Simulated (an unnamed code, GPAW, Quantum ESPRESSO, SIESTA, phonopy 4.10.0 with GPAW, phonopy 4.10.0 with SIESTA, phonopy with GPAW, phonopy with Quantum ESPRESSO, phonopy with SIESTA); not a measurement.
# TlBiS3 (Pm-3m): modes at Γ in several programs, part 2 of 3

Is this structure of TlBiS3 (Pm-3m) stable at the zone centre, and do the programs agree?

Quantum ESPRESSO 7.5; DFT LDA, scalar-relativistic, plane waves, JTH PAW pseudopotentials (first level; the others are named where they enter).

So far, highest optical zone-centre mode (no LO-TO term) (cm⁻¹): step 5 (force constants by phonopy, Quantum ESPRESSO LDA (own cell)) 261.

The structure was built from a prototype and need not be the compound's stable phase.

## 7. Force constants by phonopy, GPAW LDA

Level of this step: DFT LDA, scalar-relativistic, plane waves, GPAW PAW setups (phonopy 4.10.0 with GPAW).

phonons.py reads:

```python
import numpy as np
import phonopy

ph = phonopy.load('phonopy_disp.yaml', produce_fc=False, is_nac=False)
f = np.load('forces.npy')
ph.forces = f - f.mean(axis=1, keepdims=True)
ph.produce_force_constants()
ph.symmetrize_force_constants()
ph.run_qpoints([[0, 0, 0]])
print('THz', np.round(ph.qpoints.frequencies[0], 3))
ph.set_irreps([0, 0, 0], degeneracy_tolerance=0.05)
ph.show_irreps()
```

On the command line:

```bash
> python phonons.py
```

Log:

```text
THz [-3.325 -3.325 -3.325 -2.931 -2.931 -2.931 -0.725 -0.725 -0.725 -0.
 -0.     0.     7.722  7.722  7.722]

-------------------------------
  Irreducible representations
-------------------------------
q-point: [0. 0. 0.]
Point group: m-3m
Point group at q-point: m-3m

Original rotation matrices:

     1         2         3         4         5         6
 --------  --------  --------  --------  --------  --------
  1  0  0  -1  0  0   0 -1  0   0  1  0  -1  0  0   1  0  0
  0  1  0   0 -1  0   1  0  0  -1  0  0   0 -1  0   0  1  0
  0  0  1   0  0 -1   0  0  1   0  0 -1   0  0  1   0  0 -1

     7         8         9        10        11        12
 --------  --------  --------  --------  --------  --------
  0  1  0   0 -1  0   1  0  0  -1  0  0   0 -1  0   0  1  0
 -1  0  0   1  0  0   0 -1  0   0  1  0  -1  0  0   1  0  0
  0  0  1   0  0 -1   0  0 -1   0  0  1   0  0 -1   0  0  1

    13        14        15        16        17        18
 --------  --------  --------  --------  --------  --------
 -1  0  0   1  0  0   0  1  0   0 -1  0   0  0  1   0  0 -1
  0  1  0   0 -1  0   1  0  0  -1  0  0   1  0  0  -1  0  0
  0  0 -1   0  0  1   0  0 -1   0  0  1   0  1  0   0 -1  0

    19        20        21        22        23        24
 --------  --------  --------  --------  --------  --------
  0  0  1   0  0 -1   0  0  1   0  0 -1   0  0  1   0  0 -1
  0 -1  0   0  1  0  -1  0  0   1  0  0   0  1  0   0 -1  0
  1  0  0  -1  0  0   0 -1  0   0  1  0  -1  0  0   1  0  0

    25        26        27        28        29        30
 --------  --------  --------  --------  --------  --------
  0  0 -1   0  0  1   0  0 -1   0  0  1   0  0 -1   0  0  1
  1  0  0  -1  0  0   0 -1  0   0  1  0  -1  0  0   1  0  0
  0 -1  0   0  1  0  -1  0  0   1  0  0   0  1  0   0 -1  0

    31        32        33        34        35        36
 --------  --------  --------  --------  --------  --------
  0  0 -1   0  0  1   0  1  0   0 -1  0   1  0  0  -1  0  0
[...]
37        38        39        40        41        42
 --------  --------  --------  --------  --------  --------
[...]
43        44        45        46        47        48
 --------  --------  --------  --------  --------  --------
[...]
Transformation matrix:

 1.000  0.000  0.000
 0.000  1.000  0.000
 0.000  0.000  1.000

Rotation matrices after transformation matrix:

     E         i        C4        S4       C4^2       sgh
 --------  --------  --------  --------  --------  --------
[...]
C4        S4       C4^2       sgh       C2        sgd
 --------  --------  --------  --------  --------  --------
[...]
C4^2       sgh       C2        sgd       C3        S6
 --------  --------  --------  --------  --------  --------
[...]
C2        sgd       C3        S6        C4        S4
 --------  --------  --------  --------  --------  --------
[...]
C3        S6        C2        sgd       C3        S6
 --------  --------  --------  --------  --------  --------
[...]
C4        S4        C3        S6        C4        S4
 --------  --------  --------  --------  --------  --------
[...]
0  1  0   0 -1  0   0  0  1   0  0 -1   0  0  1   0  0 -1
  1  0  0  -1  0  0   1  0  0  -1  0  0   0 -1  0   0  1  0

    C3        S6        C2        sgd       C3        S6
 --------  --------  --------  --------  --------  --------
  0 -1  0   0  1  0  -1  0  0   1  0  0   0 -1  0   0  1  0
  0  0  1   0  0 -1   0  0  1   0  0 -1   0  0 -1   0  0  1
 -1  0  0   1  0  0   0  1  0   0 -1  0   1  0  0  -1  0  0

    C2        sgd       C3        S6        C4        S4
 --------  --------  --------  --------  --------  --------
 -1  0  0   1  0  0   0  1  0   0 -1  0   1  0  0  -1  0  0
  0  0 -1   0  0  1   0  0 -1   0  0  1   0  0 -1   0  0  1
  0 -1  0   0  1  0  -1  0  0   1  0  0   0  1  0   0 -1  0

Character table:

  1 (  -3.325): T1u
    ( 3,   0.0) ( 3, 180.0) ( 1,   0.0) ( 1, 180.0) ( 1, 180.0) ( 1,   0.0)
    ( 1,   0.0) ( 1, 180.0) ( 1, 180.0) ( 1,   0.0) ( 1, 180.0) ( 1,   0.0)
    ( 1, 180.0) ( 1,   0.0) ( 1, 180.0) ( 1,   0.0) ( 0,   0.0) ( 0,   0.0)
    ( 1, 180.0) ( 1,   0.0) ( 0,   0.0) ( 0,   0.0) ( 1,   0.0) ( 1, 180.0)
    ( 0,   0.0) ( 0,   0.0) ( 1, 180.0) ( 1,   0.0) ( 0,   0.0) ( 0,   0.0)
    ( 1,   0.0) ( 1, 180.0) ( 0,   0.0) ( 0,   0.0) ( 1,   0.0) ( 1, 180.0)
    ( 0,   0.0) ( 0,   0.0) ( 1, 180.0) ( 1,   0.0) ( 0,   0.0) ( 0,   0.0)
    ( 1, 180.0) ( 1,   0.0) ( 0,   0.0) ( 0,   0.0) ( 1,   0.0) ( 1, 180.0)

  4 (  -2.931): T2u
    ( 3,   0.0) ( 3, 180.0) ( 1, 180.0) ( 1,   0.0) ( 1, 180.0) ( 1,   0.0)
    ( 1, 180.0) ( 1,   0.0) ( 1, 180.0) ( 1,   0.0) ( 1,   0.0) ( 1, 180.0)
    ( 1, 180.0) ( 1,   0.0) ( 1,   0.0) ( 1, 180.0) ( 0,   0.0) ( 0,   0.0)
    ( 1,   0.0) ( 1, 180.0) ( 0,   0.0) ( 0,   0.0) ( 1, 180.0) ( 1,   0.0)
    ( 0,   0.0) ( 0,   0.0) ( 1,   0.0) ( 1, 180.0) ( 0,   0.0) ( 0,   0.0)
    ( 1, 180.0) ( 1,   0.0) ( 0,   0.0) ( 0,   0.0) ( 1, 180.0) ( 1,   0.0)
    ( 0,   0.0) ( 0,   0.0) ( 1,   0.0) ( 1, 180.0) ( 0,   0.0) ( 0,   0.0)
    ( 1,   0.0) ( 1, 180.0) ( 0,   0.0) ( 0,   0.0) ( 1, 180.0) ( 1,   0.0)

  7 (  -0.725): T1u
[...]
10 (   0.000): T1u
[...]
13 (   7.722): T1u
    ( 3,   0.0) ( 3, 180.0) ( 1,   0.0) ( 1, 180.0) ( 1, 180.0) ( 1,   0.0)
    ( 1,   0.0) ( 1, 180.0) ( 1, 180.0) ( 1,   0.0) ( 1, 180.0) ( 1,   0.0)
    ( 1, 180.0) ( 1,   0.0) ( 1, 180.0) ( 1,   0.0) ( 0,   0.0) ( 0,   0.0)
    ( 1, 180.0) ( 1,   0.0) ( 0,   0.0) ( 0,   0.0) ( 1,   0.0) ( 1, 180.0)
    ( 0,   0.0) ( 0,   0.0) ( 1, 180.0) ( 1,   0.0) ( 0,   0.0) ( 0,   0.0)
    ( 1,   0.0) ( 1, 180.0) ( 0,   0.0) ( 0,   0.0) ( 1,   0.0) ( 1, 180.0)
    ( 0,   0.0) ( 0,   0.0) ( 1, 180.0) ( 1,   0.0) ( 0,   0.0) ( 0,   0.0)
    ( 1, 180.0) ( 1,   0.0) ( 0,   0.0) ( 0,   0.0) ( 1,   0.0) ( 1, 180.0)
```

Numbers from this step:

| Item | Value |
| --- | --- |
| highest optical zone-centre mode (no LO-TO term) | 257.6 cm⁻¹ |
| lowest optical zone-centre mode | -110.9 cm⁻¹ |

No LO-TO term; unit eigenvectors of the mass-weighted matrix. The modes at Γ (shares of kinetic energy by element, %) (negative means imaginary):

| mode | frequency (cm⁻¹) | symmetry | Tl % | Bi % | S % |
| --- | --- | --- | --- | --- | --- |
| 1 | -110.9 | T1u | 3 | 11 | 87 |
| 2 | -110.9 | T1u | 3 | 11 | 87 |
| 3 | -110.9 | T1u | 3 | 11 | 87 |
| 4 | -97.8 | T2u | 0 | 0 | 100 |
| 5 | -97.8 | T2u | 0 | 0 | 100 |
| 6 | -97.8 | T2u | 0 | 0 | 100 |
| 7 | -24.2 | T1u | 57 | 38 | 5 |
| 8 | -24.2 | T1u | 57 | 38 | 5 |
| 9 | -24.2 | T1u | 57 | 38 | 5 |
| 10 | 0.0 | T1u | 40 | 41 | 19 |
| 11 | 0.0 | T1u | 40 | 41 | 19 |
| 12 | 0.0 | T1u | 40 | 41 | 19 |
| 13 | 257.6 | T1u | 0 | 11 | 89 |
| 14 | 257.6 | T1u | 0 | 11 | 89 |
| 15 | 257.6 | T1u | 0 | 11 | 89 |

The highest optical mode goes from 261 cm⁻¹ in the first level to 258 cm⁻¹ in the same cell.

## 8. Side by side: Quantum ESPRESSO LDA JTH PAW 40 (own cell) and GPAW LDA 500

Both runs label their modes, so like is set beside like.

Numbers from this step:

```yaml
root_mean_square_difference: 1.96 cm⁻¹
largest_difference: 3.81 cm⁻¹
```

Optical modes, paired by symmetry label. Frequencies side by side, by row:

```csv
q (reciprocal lattice),mode,Quantum ESPRESSO LDA JTH PAW 40 (own cell) (cm⁻¹),GPAW LDA 500 (cm⁻¹)
0 0 0,1,-110.7,-110.9
0 0 0,2,-110.7,-110.9
0 0 0,3,-110.7,-110.9
0 0 0,4,-97.7,-97.78
0 0 0,5,-97.7,-97.78
0 0 0,6,-97.7,-97.78
0 0 0,7,-23.26,-24.18
0 0 0,8,-23.26,-24.18
0 0 0,9,-23.26,-24.18
0 0 0,13,261.4,257.6
0 0 0,14,261.4,257.6
0 0 0,15,261.4,257.6
```

The largest difference on the solved modes is 3.8 cm⁻¹, 1.5 % of the first level's highest frequency, on a mode that goes from 261 to 258 cm⁻¹.

## 9. The level's own cell, SIESTA LDA SZP

A level has its own equilibrium cell, which is sought here; levels that aren't relaxed below take the first one's cell. Strictly confined atomic orbitals (SZP) keep the basis small; forces then carry an error of the basis and a ripple from the real-space grid.

This step: DFT LDA, numerical atomic orbitals (SZP), PseudoDojo norm-conserving pseudopotentials converted to PSML (SIESTA 5.4.2).

relax.py reads:

```python
import os
import numpy as np
from ase.io import read, write
from ase.units import Rydberg
from ase.calculators.siesta import Siesta
from ase.calculators.siesta.parameters import Species
from ase.constraints import FixSymmetry
from ase.optimize import BFGS
from ase.filters import FrechetCellFilter

def calculator(label):
    return Siesta(label='siesta', directory=label, command='mpirun -n 4 siesta < PREFIX.fdf > PREFIX.out', xc='PW92', basis_set='SZP',
                  energy_shift=0.002 * Rydberg, mesh_cutoff=800 * Rydberg, spin='non-polarized', pseudo_path=os.path.abspath('pseudo'), symlink_pseudos=True,
                  species=[Species(symbol=e, basis_set='SZP', pseudopotential=e + '.psml') for e in ['Tl', 'Bi', 'S']],
                  fdf_arguments={'kgrid.MonkhorstPack': ['8 0 0 0.0', '0 8 0 0.0', '0 0 8 0.0'], 'SCF.DM.Tolerance': 1e-6, 'MaxSCFIterations': 200, 'SCF.MustConverge': True,
                                 'ElectronicTemperature': '0.1 eV', 'SCF.Mixer.Weight': 0.2, 'SCF.Mixer.History': 8, 'Diag.ParallelOverK': True,
                                 'Grid.CellSampling': ['0.5 0.5 0.0', '0.5 0.0 0.5', '0.0 0.5 0.5']})

atoms = read('POSCAR')
atoms.set_constraint(FixSymmetry(atoms, symprec=1e-3))
atoms.calc = calculator('relax')
opt = BFGS(FrechetCellFilter(atoms), trajectory='relax.traj')
if not opt.run(fmax=0.002, steps=80):
    raise RuntimeError('relaxation not converged')
print('cell', atoms.cell.cellpar().round(4), 'volume per atom', round(atoms.get_volume() / len(atoms), 4))
```

POSCAR reads:

```
Tl Bi S 
 1.0000000000000000
     5.1278784000000011    0.0000000000000000    0.0000000000000000
     0.0000000000000000    5.1278784000000011    0.0000000000000000
     0.0000000000000000    0.0000000000000000    5.1278784000000011
 Tl  Bi  S  
   1   1   3
Direct
  0.0000000000000000  0.0000000000000000  0.0000000000000000
  0.5000000000000000  0.5000000000000000  0.5000000000000000
  0.5000000000000000  0.5000000000000000  0.0000000000000000
  0.5000000000000000  0.0000000000000000  0.5000000000000000
  0.0000000000000000  0.5000000000000000  0.5000000000000000
```

On the command line:

```bash
> python relax.py
```

Log:

```text
[clock times left out]
Step          Energy          fmax
BFGS:    0    -4779.610776        0.618803
BFGS:    1    -4779.626579        0.574466
BFGS:    2    -4779.731104        0.050214
BFGS:    3    -4779.731986        0.004807
BFGS:    4    -4779.731992        0.000083
cell [ 5.2688  5.2688  5.2688 90.     90.     90.    ] volume per atom 29.2519
```

Step by step:

```csv
step,energy less that of the first step (eV),volume (Å³)
1,0.0000,134.84
2,-0.0158,135.56
3,-0.1203,145.20
4,-0.1212,146.16
5,-0.1212,146.26
```

| conventional cell, symmetrised | before | after | change |
| --- | --- | --- | --- |
| a (Å) | 5.128 | 5.269 | +2.7 % |
| b (Å) | 5.128 | 5.269 | +2.7 % |
| c (Å) | 5.128 | 5.269 | +2.7 % |
| volume (Å³/atom) | 26.97 | 29.25 | +8.5 % |

The relaxed structure:

```xyz
5
Lattice="5.2688 0.0000 0.0000 0.0000 5.2688 0.0000 0.0000 0.0000 5.2688" Properties=species:S:1:pos:R:3 pbc="T T T"
Tl    0.0000    0.0000    0.0000
Bi    2.6344    2.6344    2.6344
S     2.6344    2.6344    0.0000
S     2.6344    0.0000    2.6344
S     0.0000    2.6344    2.6344
```

Numbers from this step:

```
volume per atom : 29.25 Å³
```

Its volume is 8.5 % above that of the first level, more than one functional should allow: the basis or the potentials of one of the two are at fault.

## 10. Forces on displaced atoms, SIESTA LDA SZP (own cell)

forces.py reads:

```python
import os
import numpy as np
from ase.io import read, write
from ase.units import Rydberg
from ase.calculators.siesta import Siesta
from ase.calculators.siesta.parameters import Species
from glob import glob

def calculator(label):
    return Siesta(label='siesta', directory=label, command='mpirun -n 4 siesta < PREFIX.fdf > PREFIX.out', xc='PW92', basis_set='SZP',
                  energy_shift=0.002 * Rydberg, mesh_cutoff=800 * Rydberg, spin='non-polarized', pseudo_path=os.path.abspath('pseudo'), symlink_pseudos=True,
                  species=[Species(symbol=e, basis_set='SZP', pseudopotential=e + '.psml') for e in ['Tl', 'Bi', 'S']],
                  fdf_arguments={'kgrid.MonkhorstPack': ['8 0 0 0.0', '0 8 0 0.0', '0 0 8 0.0'], 'SCF.DM.Tolerance': 1e-6, 'MaxSCFIterations': 200, 'SCF.MustConverge': True,
                                 'ElectronicTemperature': '0.1 eV', 'SCF.Mixer.Weight': 0.2, 'SCF.Mixer.History': 8, 'Diag.ParallelOverK': True,
                                 'Grid.CellSampling': ['0.5 0.5 0.0', '0.5 0.0 0.5', '0.0 0.5 0.5']})

forces = []
for name in sorted(glob('POSCAR-*')):
    atoms = read(name, format='vasp')
    atoms.calc = calculator(name.replace('POSCAR', 'disp'))
    forces.append(atoms.get_forces())
    print(name, 'energy', round(atoms.get_potential_energy(), 6), 'eV  largest force', round(float(abs(forces[-1]).max()), 5), 'eV/A', flush=True)
np.save('forces.npy', np.array(forces))
```

POSCAR reads:

```
Tl Bi S 
 1.0000000000000000
     5.2687529000000000    0.0000000000000000    0.0000000000000000
     0.0000000000000000    5.2687529000000000    0.0000000000000000
     0.0000000000000000    0.0000000000000000    5.2687529000000000
 Tl  Bi  S  
   1   1   3
Direct
  0.0000000000000000  0.0000000000000000  0.0000000000000000
  0.5000000000000000  0.5000000000000000  0.5000000000000000
  0.5000000000000000  0.5000000000000000  0.0000000000000000
  0.5000000000000000  0.0000000000000000  0.5000000000000000
  0.0000000000000000  0.5000000000000000  0.5000000000000000
```

displace.py reads:

```python
import phonopy
from phonopy.interface.calculator import read_crystal_structure, write_supercells_with_displacements

cell, info = read_crystal_structure('POSCAR', interface_mode='vasp')
ph = phonopy.Phonopy(cell, supercell_matrix=[1, 1, 1], primitive_matrix='P')
ph.generate_displacements(distance=0.03)
write_supercells_with_displacements('vasp', ph.supercell, ph.supercells_with_displacements)
ph.save('phonopy_disp.yaml')
print(len(ph.supercells_with_displacements), 'displaced supercells of', len(ph.supercell), 'atoms')
```

On the command line:

```bash
> python displace.py
> python forces.py
```

Log:

```text
POSCAR-001 energy -4779.529546 eV  largest force 0.01481 eV/A
POSCAR-002 energy -4779.52778 eV  largest force 0.17903 eV/A
POSCAR-003 energy -4779.528371 eV  largest force 0.1372 eV/A
```

Numbers from this step:

```
net force left over, by displaced cell : 0, 1.00e-4, 5.00e-5 eV/Å
```

The largest force components lie between 0.015 and 0.18 eV/Å.

## 11. From forces to phonons, SIESTA LDA SZP (own cell)

phonons.py is that of step 7.

On the command line:

```bash
> python phonons.py
```

Log:

```text
THz [-3.772 -3.772 -3.772 -3.562 -3.562 -3.562 -0.779 -0.779 -0.779  0.
  0.     0.     7.457  7.457  7.457]

-------------------------------
  Irreducible representations
-------------------------------
q-point: [0. 0. 0.]
Point group: m-3m
Point group at q-point: m-3m

Original rotation matrices:

     1         2         3         4         5         6
 --------  --------  --------  --------  --------  --------
  1  0  0  -1  0  0   0 -1  0   0  1  0  -1  0  0   1  0  0
  0  1  0   0 -1  0   1  0  0  -1  0  0   0 -1  0   0  1  0
  0  0  1   0  0 -1   0  0  1   0  0 -1   0  0  1   0  0 -1

     7         8         9        10        11        12
 --------  --------  --------  --------  --------  --------
[...]
13        14        15        16        17        18
 --------  --------  --------  --------  --------  --------
[...]
37        38        39        40        41        42
[...]
43        44        45        46        47        48
[...]
Transformation matrix:

 1.000  0.000  0.000
 0.000  1.000  0.000
[...]
C2        sgd       C3        S6        C4        S4
[...]
C3        S6        C2        sgd       C3        S6
[...]
C4        S4        C3        S6        C4        S4
[...]
C3        S6        C2        sgd       C3        S6
 --------  --------  --------  --------  --------  --------
[...]
C2        sgd       C3        S6        C4        S4
 --------  --------  --------  --------  --------  --------
[...]
0  0 -1   0  0  1   0  0 -1   0  0  1   0  0 -1   0  0  1
  0 -1  0   0  1  0  -1  0  0   1  0  0   0  1  0   0 -1  0

Character table:

  1 (  -3.772): T1u
    ( 3,   0.0) ( 3, 180.0) ( 1,   0.0) ( 1, 180.0) ( 1, 180.0) ( 1,   0.0)
    ( 1,   0.0) ( 1, 180.0) ( 1, 180.0) ( 1,   0.0) ( 1, 180.0) ( 1,   0.0)
    ( 1, 180.0) ( 1,   0.0) ( 1, 180.0) ( 1,   0.0) ( 0,   0.0) ( 0,   0.0)
[...]
4 (  -3.562): T2u
[...]
7 (  -0.779): T1u
[...]
10 (  -0.000): T1u
[...]
13 (   7.457): T1u
[...]
( 0,   0.0) ( 0,   0.0) ( 1, 180.0) ( 1,   0.0) ( 0,   0.0) ( 0,   0.0)
    ( 1, 180.0) ( 1,   0.0) ( 0,   0.0) ( 0,   0.0) ( 1,   0.0) ( 1, 180.0)
```

Worked out from the results:

```yaml
highest_optical_zone_centre_mode_no_lo_to_term: 248.7 cm⁻¹
lowest_optical_zone_centre_mode: -125.8 cm⁻¹
```

No LO-TO term; unit eigenvectors of the mass-weighted matrix. Modes at Γ, with each element's share of the kinetic energy (negative means imaginary):

```csv
mode,frequency (cm⁻¹),symmetry,Tl %,Bi %,S %
1,-125.8,T1u,2,12,86
2,-125.8,T1u,2,12,86
3,-125.8,T1u,2,12,86
4,-118.8,T2u,0,0,100
5,-118.8,T2u,0,0,100
6,-118.8,T2u,0,0,100
7,-26.0,T1u,58,36,6
8,-26.0,T1u,58,36,6
9,-26.0,T1u,58,36,6
10,0.0,T1u,40,41,19
11,0.0,T1u,40,41,19
12,0.0,T1u,40,41,19
13,248.7,T1u,0,11,89
14,248.7,T1u,0,11,89
15,248.7,T1u,0,11,89
```

Displacements in mode 3 (-125.8 cm⁻¹), the largest set to 1:
```
Tl1  0.00 -0.01 -0.08
Bi2 -0.01 -0.02 -0.21
S3   0.05  0.12 -0.13
S4   0.05 -0.02  1.00
S5  -0.01  0.12  1.00
```

Displacements in mode 6 (-118.8 cm⁻¹), the largest set to 1:
```
Tl1  0.00  0.00  0.00
Bi2  0.00  0.00  0.00
S3  -0.03  0.40  0.00
S4   0.03  0.00 -1.00
S5   0.00 -0.40  1.00
```

The highest optical mode goes from 261 cm⁻¹ in the first level to 249 cm⁻¹, in a cell 8.5 % larger, which alone would push it that way.

## 12. The two compared: Quantum ESPRESSO LDA JTH PAW 40 (own cell) and SIESTA LDA SZP (own cell)

The SIESTA run has an energy shift of 0.002 Ry.

Numbers from this step:

```
root-mean-square difference : 14.5 cm⁻¹
largest difference          : 21.12 cm⁻¹
```

Optical modes, paired by symmetry label. Frequencies side by side, by row:

```csv
q (reciprocal lattice),mode,Quantum ESPRESSO LDA JTH PAW 40 (own cell) (cm⁻¹),SIESTA LDA SZP (own cell) (cm⁻¹)
0 0 0,1,-110.7,-125.8
0 0 0,2,-110.7,-125.8
0 0 0,3,-110.7,-125.8
0 0 0,4,-97.7,-118.8
0 0 0,5,-97.7,-118.8
0 0 0,6,-97.7,-118.8
0 0 0,7,-23.26,-25.99
0 0 0,8,-23.26,-25.99
0 0 0,9,-23.26,-25.99
0 0 0,13,261.4,248.7
0 0 0,14,261.4,248.7
0 0 0,15,261.4,248.7
```

The largest difference on the solved modes is 21.1 cm⁻¹, 8.1 % of the first level's highest frequency, on a mode that goes from 98i to 119i cm⁻¹.

## 13. Forces on displaced atoms, SIESTA LDA TZP

Strictly confined atomic orbitals (TZP) keep the basis small; forces then carry an error of the basis and a ripple from the real-space grid.

This step: DFT LDA, numerical atomic orbitals (TZP), PseudoDojo norm-conserving pseudopotentials converted to PSML (SIESTA 5.4.2).

forces.py: that of step 10 with these lines changed.

```diff
@@ -9,5 +9,5 @@
 def calculator(label):
-    return Siesta(label='siesta', directory=label, command='mpirun -n 4 siesta < PREFIX.fdf > PREFIX.out', xc='PW92', basis_set='SZP',
-                  energy_shift=0.002 * Rydberg, mesh_cutoff=800 * Rydberg, spin='non-polarized', pseudo_path=os.path.abspath('pseudo'), symlink_pseudos=True,
-                  species=[Species(symbol=e, basis_set='SZP', pseudopotential=e + '.psml') for e in ['Tl', 'Bi', 'S']],
+    return Siesta(label='siesta', directory=label, command='mpirun -n 4 siesta < PREFIX.fdf > PREFIX.out', xc='PW92', basis_set='TZP',
+                  energy_shift=0.005 * Rydberg, mesh_cutoff=800 * Rydberg, spin='non-polarized', pseudo_path=os.path.abspath('pseudo'), symlink_pseudos=True,
+                  species=[Species(symbol=e, basis_set='TZP', pseudopotential=e + '.psml') for e in ['Tl', 'Bi', 'S']],
                   fdf_arguments={'kgrid.MonkhorstPack': ['8 0 0 0.0', '0 8 0 0.0', '0 0 8 0.0'], 'SCF.DM.Tolerance': 1e-6, 'MaxSCFIterations': 200, 'SCF.MustConverge': True,
```

POSCAR reads:

```
Tl Bi S 
 1.0000000000000000
     5.1278784000000011    0.0000000000000000    0.0000000000000000
     0.0000000000000000    5.1278784000000011    0.0000000000000000
     0.0000000000000000    0.0000000000000000    5.1278784000000011
 Tl  Bi  S  
   1   1   3
Direct
  0.0000000000000000  0.0000000000000000  0.0000000000000000
  0.5000000000000000  0.5000000000000000  0.5000000000000000
  0.5000000000000000  0.5000000000000000  0.0000000000000000
  0.5000000000000000  0.0000000000000000  0.5000000000000000
  0.0000000000000000  0.5000000000000000  0.5000000000000000
```

displace.py is that of step 10.

On the command line:

```bash
> python displace.py
> python forces.py
```

Log:

```text
POSCAR-001 energy -4779.835921 eV  largest force 0.0161 eV/A
POSCAR-002 energy -4779.833216 eV  largest force 0.2459 eV/A
POSCAR-003 energy -4779.834207 eV  largest force 0.18733 eV/A
```

Worked out from the results:

```yaml
net_force_left_over_by_displaced_cell: 1.00e-5, 8.00e-5, 1.40e-4 eV/Å
```

The largest force components lie between 0.016 and 0.25 eV/Å.

(Part 2 of 3 ends here.)

[Host names and launcher messages were left out of these logs when they were recorded.]

[Logs are printed without paths, hosts, clocks, repeated set-up lines and the standing remarks that a program may print on its own settings, such as how far it seeks lower states.]

[Hosts, paths, dates, database ids (printed as entryN), source tags and the programs' standing remarks are cut or masked in the printed files.]
